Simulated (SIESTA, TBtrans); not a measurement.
# Transport through 2 layers of LiF(001) between Ag(100) leads (relaxed at zero bias, lead layers held), first of a series, part 2 of 3

Aim: the trend of the conductance over a series that starts from 2 layers of LiF(001) between Ag(100) leads (relaxed at zero bias, lead layers held). The current runs along the third cell vector; the first and last atoms are layers of the leads.

SIESTA 5.4.2 and TBtrans 5.4.2; PBE, numerical atomic orbitals (DZP), PseudoDojo norm-conserving files converted to PSML; Green functions with half-infinite leads (the session's first sound run).

So far. Step 2 (Relaxation with the leads held): The path lists 2 of the run's 3 geometries; the energy of the last one is missing from the table. From the first geometry to the last the energy changes by -0.0138 eV. Step 3 (One principal layer of the lead): SIESTA lists orbital radii in bohr. The longest on the lead's atoms, 6.90 bohr, is 3.65 Å, so two such orbitals overlap up to 7.30 Å; the nearest atoms of layers two apart are 10.58 Å apart.

## (4) Self-consistent junction, 0 V, 16 atoms, case layers 2

This step: PBE, numerical atomic orbitals (DZP), PseudoDojo norm-conserving files converted to PSML; periodic run of the junction (SIESTA 5.4.2).

System of this step: 2 layers of LiF(001) between Ag(100) leads as built, then relaxed. The cell holds 16 atoms: 12 Ag, 2 F and 2 Li. Its edges and angles: a = 2.934 Å, b = 2.934 Å, c = 30.275 Å, α = 90.0°, β = 90.0°, γ = 90.0°. Regions: left electrode layer, 4 atoms (4 Ag); scattering region, 8 atoms (4 Ag, 2 F and 2 Li); right electrode layer, 4 atoms (4 Ag). The structure's axis is c.

The junction runs as a periodic cell, and its Hamiltonian is saved for the transmission.

Contents of DEV.fdf:

```
SystemLabel DEV
NumberOfAtoms 16
NumberOfSpecies 3
%block ChemicalSpeciesLabel
  1 47 Ag
  2 9 F
  3 3 Li
%endblock ChemicalSpeciesLabel
LatticeConstant 1.0 Ang
%block LatticeVectors
  2.934493 0.000000 0.000000
  0.000000 2.934493 0.000000
  0.000000 0.000000 30.275000
%endblock LatticeVectors
AtomicCoordinatesFormat Ang
%block AtomicCoordinatesAndAtomicSpecies
  0.000000 0.000000 1.037500 1
  1.467247 1.467247 3.112500 1
  0.000000 0.000000 5.187500 1
  1.467247 1.467247 7.262500 1
  0.000000 0.000000 9.363548 1
  1.467247 1.467247 11.397822 1
  1.467247 1.467247 14.130312 2
  -0.000000 -0.000000 14.131797 3
  0.000000 0.000000 16.144678 2
  1.467247 1.467247 16.143209 3
  0.000000 0.000000 18.877186 1
  1.467247 1.467247 20.911469 1
  0.000000 0.000000 23.012500 1
  1.467247 1.467247 25.087500 1
  0.000000 0.000000 27.162500 1
  1.467247 1.467247 29.237500 1
%endblock AtomicCoordinatesAndAtomicSpecies
XC.Functional GGA
XC.Authors PBE
PAO.BasisSize DZP
PAO.EnergyShift 0.01 Ry
PAO.SplitNorm 0.15
Mesh.Cutoff 300 Ry
ElectronicTemperature 300 K
Spin non-polarized
MaxSCFIterations 200
SCF.MustConverge true
SCF.DM.Tolerance 0.0001
SCF.H.Tolerance 0.001 eV
SCF.Mixer.Method Pulay
SCF.Mixer.Weight 0.05
SCF.Mixer.History 10
WriteMullikenPop 1
PAO.Polarization.NonPerturbative true
%block kgrid.MonkhorstPack
  10 0 0 0.0
  0 10 0 0.0
  0 0 2 0.0
%endblock kgrid.MonkhorstPack
%block TS.Elecs
  Left
  Right
%endblock TS.Elecs
%block TS.Elec.Left
  HS ELEC.TSHS
  DM-init bulk
  chemical-potential Left
  semi-inf-direction -A3
  electrode-position 1
  bulk true
  Eta 0.0001 eV
  Out-of-core true
  tbt.Out-of-core false
%endblock TS.Elec.Left
%block TS.Elec.Right
  HS ELEC.TSHS
  DM-init bulk
  chemical-potential Right
  semi-inf-direction +A3
  electrode-position end -1
  bulk true
  Eta 0.0001 eV
  Out-of-core true
  tbt.Out-of-core false
%endblock TS.Elec.Right
%block TS.ChemPots
  Left
  Right
%endblock TS.ChemPots
%block TS.ChemPot.Left
  mu V/2
  contour.eq
    begin
      C-Left
      T-Left
    end
%endblock TS.ChemPot.Left
%block TS.Contour.C-Left
  part circle
  from -110.0 eV + V/2 to -10 kT + V/2
  points 40
  method g-legendre
%endblock TS.Contour.C-Left
%block TS.Contour.T-Left
  part tail
  from prev to inf
  points 10
  method g-fermi
%endblock TS.Contour.T-Left
%block TS.ChemPot.Right
  mu -V/2
  contour.eq
    begin
      C-Right
      T-Right
    end
%endblock TS.ChemPot.Right
%block TS.Contour.C-Right
  part circle
  from -110.0 eV - V/2 to -10 kT - V/2
  points 40
  method g-legendre
%endblock TS.Contour.C-Right
%block TS.Contour.T-Right
  part tail
  from prev to inf
  points 10
  method g-fermi
%endblock TS.Contour.T-Right
TS.Elecs.Neglect.Principal true
TS.Contours.Eq.Pole 2.5 eV
%block TS.Contours.nEq
  neq
%endblock TS.Contours.nEq
%block TS.Contour.nEq.neq
  part line
  from -|V|/2 - 5 kT to |V|/2 + 5 kT
  delta 0.02 eV
  method mid-rule
%endblock TS.Contour.nEq.neq
Diag.ParallelOverK true
SaveElectrostaticPotential true
DM.UseSaveDM true
SolutionMethod diagon
TS.HS.Save true
```

Run with:

```sh
> OMP_NUM_THREADS=1 mpirun -n 4 siesta DEV.fdf > s0.scf0.out
```

Log:

```text
[set-up: chosen lines alone; mixer, timer, moment and ruler lines and repeats of a warning are left out throughout]
                           *  WELCOME TO SIESTA  *
reinit: Reading from file DEV.fdf
reinit: System Label: DEV
Semicore shell(s) with  8 electrons included in the valence for Ag
Semicore shell(s) with  2 electrons included in the valence for Li
# WARNING: This information might be incomplete!
siesta: System type = bulk
initatomlists: Number of atoms, orbitals, and projectors:     16   266   258
redata: Spin configuration                          = none
redata: Mesh Cutoff                                 =   300.0000 Ry
redata: Max. number of SCF Iter                     =      200
Total number of electrons:   248.000000
siesta: k-grid: Number of k-points = 116
Attempting to read DM from file... Failed...
InitMesh: MESH = 32 x 32 x 320 = 327680
InitMesh: Mesh cutoff (required, used) =   300.000   308.769 Ry
[...]
iscf     Eharris(eV)        E_KS(eV)     FreeEng(eV)     dDmax    Ef(eV) dHmax(eV)
   scf:    1   -51699.570623   -52133.803720   -52133.813860  1.495357 -0.799869113.193361
   scf:    2   -48354.323213   -51168.767591   -51168.804243  0.855178 -0.430683244.189560
   scf:    3   -52036.185110   -52287.885440   -52287.898884  0.679465 -1.393885 46.172034
   scf:    4   -52335.711798   -52319.479925   -52319.496774  0.205867 -1.772751 12.130616
   scf:    5   -52345.184163   -52333.621623   -52333.634993  0.239321 -2.220105 10.731022
   scf:    6   -52347.338539   -52343.732480   -52343.748605  0.406162 -2.939499  3.976314
   scf:    7   -52343.816511   -52343.823571   -52343.840035  0.020438 -2.961892  4.494636
   scf:    8   -52343.954722   -52343.922646   -52343.939715  0.015783 -2.972607  4.277720
   scf:    9   -52344.327771   -52344.186874   -52344.205038  0.026460 -2.907677  1.352089
   scf:   10   -52344.163294   -52344.196183   -52344.213896  0.014017 -2.908674  1.106986
   scf:   11   -52344.234886   -52344.224237   -52344.242091  0.011232 -2.921102  0.323431
   scf:   12   -52344.132513   -52344.198818   -52344.216915  0.008680 -2.930778  1.510211
   scf:   13   -52344.240613   -52344.230068   -52344.247772  0.011280 -2.928116  0.323079
   scf:   14   -52344.231085   -52344.230855   -52344.248402  0.012100 -2.944803  0.189342
   scf:   15   -52344.231478   -52344.231891   -52344.249335  0.004504 -2.952511  0.098659
   scf:   16   -52344.231959   -52344.232021   -52344.249476  0.001484 -2.953457  0.030159
   scf:   17   -52344.230990   -52344.231682   -52344.249173  0.002416 -2.956916  0.159146
   scf:   18   -52344.232227   -52344.232017   -52344.249471  0.000419 -2.956222  0.072290
   scf:   19   -52344.231847   -52344.232075   -52344.249483  0.000530 -2.956319  0.068498
   scf:   20   -52344.232100   -52344.232122   -52344.249551  0.000131 -2.956292  0.004469
   scf:   21   -52344.232121   -52344.232121   -52344.249551  0.000041 -2.956261  0.003519
   scf:   22   -52344.232121   -52344.232121   -52344.249551  0.000100 -2.956183  0.002421
   scf:   23   -52344.232129   -52344.232125   -52344.249552  0.000190 -2.956355  0.000868
   scf:   24   -52344.232126   -52344.232125   -52344.249552  0.000038 -2.956412  0.000621
SCF Convergence by DM+H criterion
max |DM_out - DM_in|         :     0.0000381845
max |H_out - H_in|      (eV) :     0.0006206871
SCF cycle converged after 24 iterations
[...]
siesta: E_KS(eV) =           -52344.2321
[...]
Max    0.093193    constrained
[...]
siesta: Final energy (eV):
siesta:  Band Struct. =   -7807.296959
siesta:       Kinetic =   18466.066509
siesta:       Hartree =   27090.675112
siesta:         Edftu =       0.000000
siesta:       Eso     =       0.000000
siesta:    Ext. field =       0.000000
siesta:         Exch. =   -7519.575358
siesta:         Corr. =    -434.655713
siesta:     Bulk bias =       0.000000
siesta:   Exch.-corr. =   -7954.231071
siesta:  Ion-electron =  -73670.094497
siesta:       Ion-ion =  -16276.648178
siesta:       Ekinion =       0.000000
siesta: D3 dispersion =       0.000000
siesta:         Total =  -52344.232125
siesta:         Fermi =      -2.956412
siesta: Atomic forces (eV/Ang):
siesta:      1    0.000001    0.000001   -0.028583
siesta:      2   -0.000001   -0.000001    0.005531
siesta:      3    0.000001    0.000001   -0.033035
siesta:      4   -0.000001   -0.000001    0.080425
siesta:      5    0.000001    0.000001   -0.002118
siesta:      6   -0.000001   -0.000001   -0.031057
siesta:      7   -0.000000   -0.000000    0.013167
siesta:      8    0.000000    0.000000    0.093182
siesta:      9    0.000000    0.000000   -0.013149
siesta:     10   -0.000000   -0.000000   -0.093193
siesta:     11    0.000001    0.000001    0.031074
siesta:     12   -0.000002   -0.000002    0.002068
siesta:     13    0.000001    0.000001   -0.080387
siesta:     14   -0.000002   -0.000002    0.033043
siesta:     15    0.000001    0.000001   -0.005529
siesta:     16   -0.000002   -0.000002    0.028580
siesta: ----------------------------------------
siesta:    Tot   -0.000003   -0.000003    0.000017
[...]
WARNING: BASIS_ENTHALPY and BASIS_HARRIS_ENTHALPY files are deprecated. They will be removed in future releases.
[...]
Mulliken Atomic Populations:
Atom #   charge [q] valence [e]  Species
     1    -0.000694   19.000694  Ag
     2     0.000754   18.999246  Ag
     3    -0.001391   19.001391  Ag
     4    -0.000742   19.000742  Ag
     5    -0.068486   19.068486  Ag
     6     0.141005   18.858995  Ag
     7    -0.345366    7.345366  F
     8     0.274923    2.725077  Li
     9    -0.345368    7.345368  F
    10     0.274921    2.725079  Li
    11     0.141003   18.858997  Ag
    12    -0.068485   19.068485  Ag
    13    -0.000741   19.000741  Ag
    14    -0.001390   19.001390  Ag
    15     0.000753   18.999247  Ag
    16    -0.000695   19.000695  Ag
--------------------
 Total    -0.000000
[...]
Job completed
Job completed
```

It took 75 s on 4 MPI ranks of Arm Neoverse V1, shared host; peak memory 0.95 GiB.

Numbers from this step:

| Item | Value |
| --- | --- |
| free energy | -52344.2496 eV |
| Fermi energy | -2.956 eV |
| orbitals | 266 |
| lead step | 0.02294 eV |

This run is periodic; the leads' self-energies come in only at the next step. Counted from each run's Fermi level, the end layer's on-site energies lie 0.023 eV from those of the bulk electrode, a small step on average.

## (5) Transmission at zero bias, 16 atoms, case layers 2

This step: PBE, numerical atomic orbitals (DZP), PseudoDojo norm-conserving files converted to PSML; Hamiltonian of the periodic cell between leads' self-energies (TBtrans 5.4.2).

T(E) comes from the Green function of the saved Hamiltonian with both leads attached, energy by energy.

Contents of TBT.fdf:

```
TS.Voltage 0 eV
TBT.HS DEV.TSHS
%block TBT.k
  18 0 0 0.0
  0 18 0 0.0
  0 0 1 0.0
%endblock TBT.k
%block TBT.Contour.line
  from -1.02 eV to 1.02 eV
  delta 0.04 eV
  method mid-rule
%endblock TBT.Contour.line
TBT.T.Bulk true
TBT.DOS.Gf true
TBT.T.Eig 0
TBT.Elecs.Eta 0.0001 eV
%include DEV.fdf
```

Run with:

```sh
> OMP_NUM_THREADS=1 mpirun -n 4 tbtrans TBT.fdf > s0.tbt0.out
```

Log:

```text
[set-up: chosen lines alone; mixer, timer, moment and ruler lines and repeats of a warning are left out throughout]
                           *  WELCOME TO TBtrans  *
reinit: Reading from file TBT.fdf
reinit: System Label: DEV
tbt: Number of transport k-points = 164
tbt: Electronic temperature (reference)             =  300.0000 K
tbt: No applied bias
tbt:           >> Electrodes <<
tbt: >> Left
tbt:   Chemical shift                               =    0.000000 eV
tbt:   Electronic temperature                       =  300.000000 K
tbt:   Electrode self-energy imaginary Eta          =  0.1000E-03 eV
tbt: >> Right
tbt:   Chemical shift                               =    0.000000 eV
tbt:   Electronic temperature                       =  300.000000 K
tbt:   Electrode self-energy imaginary Eta          =  0.1000E-03 eV
ts:              >> TBtrans contour <<
 Left principal cell is perfect!
 Right principal cell is perfect!
Region (8): [A]-device
  [ 5 -- 12 ]
  [ 1 -- 4 ]
  [ 13 -- 16 ]
  [ 8 -- 12 ]
Region (3): [TRI] device region
tbt: [memory] sum of electrode and sparse: 5.357 MB
tbt: Estimated file size of DEV.TBT.nc: 8.593 MB
[...]
Currents (ensure entire Fermi function window):
Left -> Right, V [V] / I [A]:  0.00000     V /  0.00000     A
Left -> Right, V [V] / P [W]:  0.00000     V /  0.00000     W
```

The job ended after 1.8 min (4 MPI ranks; peak memory 0.18 GiB).

Numbers from this step:

```
transmission at the Fermi level : 0.001238
open channels of the lead       : 0.9041
conductance                     : 0.001239 G₀
conductance per area            : 1.11e12 S/m²
thermopower                     : -1.767 μV/K
```

One spin. Transmission against energy, zero at the Fermi level:

| energy (eV) | transmission |
| --- | --- |
| -1.000 | 0.00110 |
| -0.960 | 0.00110 |
| -0.880 | 0.00111 |
| -0.840 | 0.00112 |
| -0.800 | 0.00112 |
| -0.720 | 0.00113 |
| -0.680 | 0.00113 |
| -0.640 | 0.00113 |
| -0.560 | 0.00114 |
| -0.520 | 0.00115 |
| -0.440 | 0.00116 |
| -0.400 | 0.00116 |
| -0.360 | 0.00117 |
| -0.280 | 0.00118 |
| -0.240 | 0.00118 |
| -0.200 | 0.00119 |
| -0.120 | 0.00121 |
| -0.080 | 0.00122 |
| -0.040 | 0.00123 |
| 0.000 | 0.00124 |
| 0.040 | 0.00125 |
| 0.080 | 0.00126 |
| 0.120 | 0.00128 |
| 0.200 | 0.00131 |
| 0.240 | 0.00133 |
| 0.280 | 0.00135 |
| 0.360 | 0.00140 |
| 0.400 | 0.00142 |
| 0.440 | 0.00145 |
| 0.520 | 0.00151 |
| 0.560 | 0.00153 |
| 0.640 | 0.00158 |
| 0.680 | 0.00163 |
| 0.720 | 0.00165 |
| 0.800 | 0.00173 |
| 0.840 | 0.00177 |
| 0.880 | 0.00184 |
| 0.960 | 0.00202 |
| 1.000 | 0.00211 |

At the mean Fermi level; k in fractions of b1, b2. Transmission by k, the first 40 of 164 rows:

| k1 | k2 | weight | t |
| --- | --- | --- | --- |
| -0.4444 | 0 | 0.006173 | 0.002353 |
| -0.3889 | 0 | 0.006173 | 0.001746 |
| -0.3333 | 0 | 0.006173 | 6.90e-4 |
| -0.2778 | 0 | 0.006173 | 9.65e-6 |
| -0.2222 | 0 | 0.006173 | 3.73e-4 |
| -0.1667 | 0 | 0.006173 | 0.003185 |
| -0.1111 | 0 | 0.006173 | 0.008345 |
| -0.05556 | 0 | 0.006173 | 0.01407 |
| 0 | 0 | 0.003086 | 0.0167 |
| 0.5 | 0 | 0.003086 | 5.30e-11 |
| -0.4444 | 0.05556 | 0.006173 | 0.002137 |
| -0.3889 | 0.05556 | 0.006173 | 0.001635 |
| -0.3333 | 0.05556 | 0.006173 | 6.84e-4 |
| -0.2778 | 0.05556 | 0.006173 | 1.80e-5 |
| -0.2222 | 0.05556 | 0.006173 | 2.32e-4 |
| -0.1667 | 0.05556 | 0.006173 | 0.002501 |
| -0.1111 | 0.05556 | 0.006173 | 0.006882 |
| -0.05556 | 0.05556 | 0.006173 | 0.0118 |
| 0 | 0.05556 | 0.006173 | 0.01407 |
| 0.05556 | 0.05556 | 0.006173 | 0.0118 |
| 0.1111 | 0.05556 | 0.006173 | 0.006882 |
| 0.1667 | 0.05556 | 0.006173 | 0.002501 |
| 0.2222 | 0.05556 | 0.006173 | 2.32e-4 |
| 0.2778 | 0.05556 | 0.006173 | 1.80e-5 |
| 0.3333 | 0.05556 | 0.006173 | 6.84e-4 |
| 0.3889 | 0.05556 | 0.006173 | 0.001635 |
| 0.4444 | 0.05556 | 0.006173 | 0.002137 |
| 0.5 | 0.05556 | 0.006173 | 3.27e-11 |
| -0.4444 | 0.1111 | 0.006173 | 0.001695 |
| -0.3889 | 0.1111 | 0.006173 | 0.001408 |
| -0.3333 | 0.1111 | 0.006173 | 6.75e-4 |
| -0.2778 | 0.1111 | 0.006173 | 4.36e-5 |
| -0.2222 | 0.1111 | 0.006173 | 3.22e-5 |
| -0.1667 | 0.1111 | 0.006173 | 0.001138 |
| -0.1111 | 0.1111 | 0.006173 | 0.003764 |
| -0.05556 | 0.1111 | 0.006173 | 0.006882 |
| 0 | 0.1111 | 0.006173 | 0.008345 |
| 0.05556 | 0.1111 | 0.006173 | 0.006882 |
| 0.1111 | 0.1111 | 0.006173 | 0.003764 |
| 0.1667 | 0.1111 | 0.006173 | 0.001138 |

Mulliken DOS an atom, one spin over height of the atomic layer and energy from the Fermi level.

Ten even steps from '0' (0.01 states/eV) to '9' (1.42 states/eV), each cell a mean:
```
200001
100001
100001
200002
400004
700008
900009
800008
700007
600006
600005
500005
500005
500005
600006
600006
600006
600006
600006
700006
700007
700007
```
Columns: height of the atomic layer (Å) from 9.36 to 20.9 (not evenly spaced); rows upwards: energy from the Fermi level (eV) from -1 to 1.

One spin. Open channels of the lead against energy, zero at the Fermi level:

| energy (eV) | open channels of the lead |
| --- | --- |
| -1.000 | 0.793 |
| -0.920 | 0.793 |
| -0.800 | 0.793 |
| -0.720 | 0.818 |
| -0.600 | 0.818 |
| -0.520 | 0.867 |
| -0.440 | 0.867 |
| -0.320 | 0.892 |
| -0.240 | 0.904 |
| -0.160 | 0.929 |
| -0.040 | 0.904 |
| 0.000 | 0.904 |
| 0.040 | 0.904 |
| 0.160 | 0.929 |
| 0.240 | 0.929 |
| 0.320 | 0.953 |
| 0.440 | 0.953 |
| 0.520 | 0.953 |
| 0.600 | 0.966 |
| 0.720 | 0.966 |
| 0.800 | 0.966 |
| 0.920 | 0.978 |
| 1.000 | 1.00 |

One spin; device region. Density of states, device against energy, zero at the Fermi level; read off at these points:

| energy (eV) | density of states, device (states/eV) |
| --- | --- |
| -1.000 | 2.27 |
| -0.920 | 2.22 |
| -0.800 | 2.13 |
| -0.720 | 2.07 |
| -0.600 | 1.98 |
| -0.520 | 2.02 |
| -0.440 | 1.97 |
| -0.320 | 1.92 |
| -0.240 | 1.85 |
| -0.160 | 1.83 |
| -0.040 | 1.81 |
| 0.000 | 1.82 |
| 0.040 | 1.84 |
| 0.160 | 2.03 |
| 0.240 | 2.25 |
| 0.320 | 2.60 |
| 0.440 | 2.90 |
| 0.520 | 2.35 |
| 0.600 | 1.57 |
| 0.720 | 0.905 |
| 0.800 | 0.932 |
| 0.920 | 0.677 |
| 1.000 | 1.02 |

The conductance is 0.00124 G0. The thermopower is negative, since T(E) rises through the Fermi level. The layers next to the electrodes carry up to 13 times the density of states of their neighbours, as a mean over the energy window, which a clean join to the bulk electrodes would not give, so these densities of states aren't the junction's own. In two junctions of this kind that were run again with their own Hamiltonian in the electrode layers, the excess vanished and the conductance moved by 4 and 5 % (one of them with a smaller broadening too); single k-points can move more. By hand: With G0 = 2e²/h = 77.48 µS, G = 0.00124 × 77.48 µS = 0.0960 µS, a resistance of 10.4 MΩ a cell. Mott's formula S = −(π²k²T/3e) d ln T/dE has the factor 7.33 µV/K × eV at 300 K; T(−0.05 eV) = 0.001224 and T(+0.05 eV) = 0.001254 give a slope of 0.240 per eV and S ≈ -1.76 µV/K, against -1.77 from the full integral. Per area that is a resistance of 0.897 Ω µm². The largest transmission lies at normal incidence, 0.017.

## (6) Self-consistent junction, 0 V, 19 atoms, case layers 3

This step: PBE, numerical atomic orbitals (DZP), PseudoDojo norm-conserving files converted to PSML; periodic run of the junction (SIESTA 5.4.2).

System of this step: 3 layers of LiF(001) between Ag(100) leads as built, then relaxed. The cell holds 19 atoms: 13 Ag, 3 F and 3 Li. Its edges and angles: a = 2.934 Å, b = 2.934 Å, c = 34.400 Å, α = 90.0°, β = 90.0°, γ = 90.0°. Regions: left electrode layer, 4 atoms (4 Ag); scattering region, 11 atoms (5 Ag, 3 F and 3 Li); right electrode layer, 4 atoms (4 Ag). The structure's axis is c.

Changed here: layers 3.

DEV.fdf: that of step 4 with these lines changed.

```diff
@@ -1,3 +1,3 @@
 SystemLabel DEV
-NumberOfAtoms 16
+NumberOfAtoms 19
 NumberOfSpecies 3
@@ -12,3 +12,3 @@
   0.000000 2.934493 0.000000
-  0.000000 0.000000 30.275000
+  0.000000 0.000000 34.400000
 %endblock LatticeVectors
@@ -20,14 +20,17 @@
   1.467247 1.467247 7.262500 1
-  0.000000 0.000000 9.363548 1
-  1.467247 1.467247 11.397822 1
-  1.467247 1.467247 14.130312 2
-  -0.000000 -0.000000 14.131797 3
-  0.000000 0.000000 16.144678 2
-  1.467247 1.467247 16.143209 3
-  0.000000 0.000000 18.877186 1
-  1.467247 1.467247 20.911469 1
-  0.000000 0.000000 23.012500 1
-  1.467247 1.467247 25.087500 1
-  0.000000 0.000000 27.162500 1
-  1.467247 1.467247 29.237500 1
+  0.000000 0.000000 9.362350 1
+  1.467247 1.467247 11.400178 1
+  1.467247 1.467247 14.131356 2
+  0.000000 0.000000 14.131884 3
+  0.000000 0.000000 16.162318 2
+  1.467247 1.467247 16.162411 3
+  1.467247 1.467247 18.193701 2
+  0.000000 0.000000 18.193331 3
+  1.467247 1.467247 20.924634 1
+  0.000000 0.000000 22.962950 1
+  1.467247 1.467247 25.060620 1
+  0.000000 0.000000 27.137500 1
+  1.467247 1.467247 29.212500 1
+  0.000000 0.000000 31.287500 1
+  1.467247 1.467247 33.362500 1
 %endblock AtomicCoordinatesAndAtomicSpecies
```

Run with:

```sh
> OMP_NUM_THREADS=1 mpirun -n 4 siesta DEV.fdf > s1.scf0.out
```

Log:

```text
[...]
initatomlists: Number of atoms, orbitals, and projectors:     19   304   297
siesta: k-grid: Number of k-points = 116
Attempting to read DM from file... Failed...
InitMesh: MESH = 32 x 32 x 360 = 368640
[...]
iscf     Eharris(eV)        E_KS(eV)     FreeEng(eV)     dDmax    Ef(eV) dHmax(eV)
[...]
scf:   23   -57431.447494   -57431.447486   -57431.457465  0.000365 -3.163204  0.003791
   scf:   24   -57431.447487   -57431.447486   -57431.457465  0.000034 -3.163202  0.002685
   scf:   25   -57431.447489   -57431.447488   -57431.457466  0.000112 -3.163215  0.001448
   scf:   26   -57431.447489   -57431.447489   -57431.457466  0.000073 -3.163214  0.000997
[...]
SCF Convergence by DM+H criterion
max |DM_out - DM_in|         :     0.0000726979
max |H_out - H_in|      (eV) :     0.0009969775
SCF cycle converged after 26 iterations
siesta:         Total =  -57431.447489
siesta:         Fermi =      -3.163214
Job completed
```

Run time: 1.9 min. Hardware: 4 MPI ranks; peak memory 1 GiB.

Numbers from this step:

```yaml
free_energy: -57431.4575 eV
fermi_energy: -3.163 eV
orbitals: 304
lead_step: -0.008540 eV
```

Counted from each run's Fermi level, the end layer's on-site energies lie 0.0085 eV from those of the bulk electrode, a small step on average.

(Continued in part 3 of 3.)

[Logs are printed without paths, hosts, clocks, repeated set-up lines and the standing remarks that a program may print on its own settings, such as how far it seeks lower states.]

[Hosts, paths, dates, database ids (printed as entryN), source tags and the programs' standing remarks are cut or masked in the printed files.]

[The hand estimate by Mott's formula is printed only where it lies within 25 % of the full integral.]
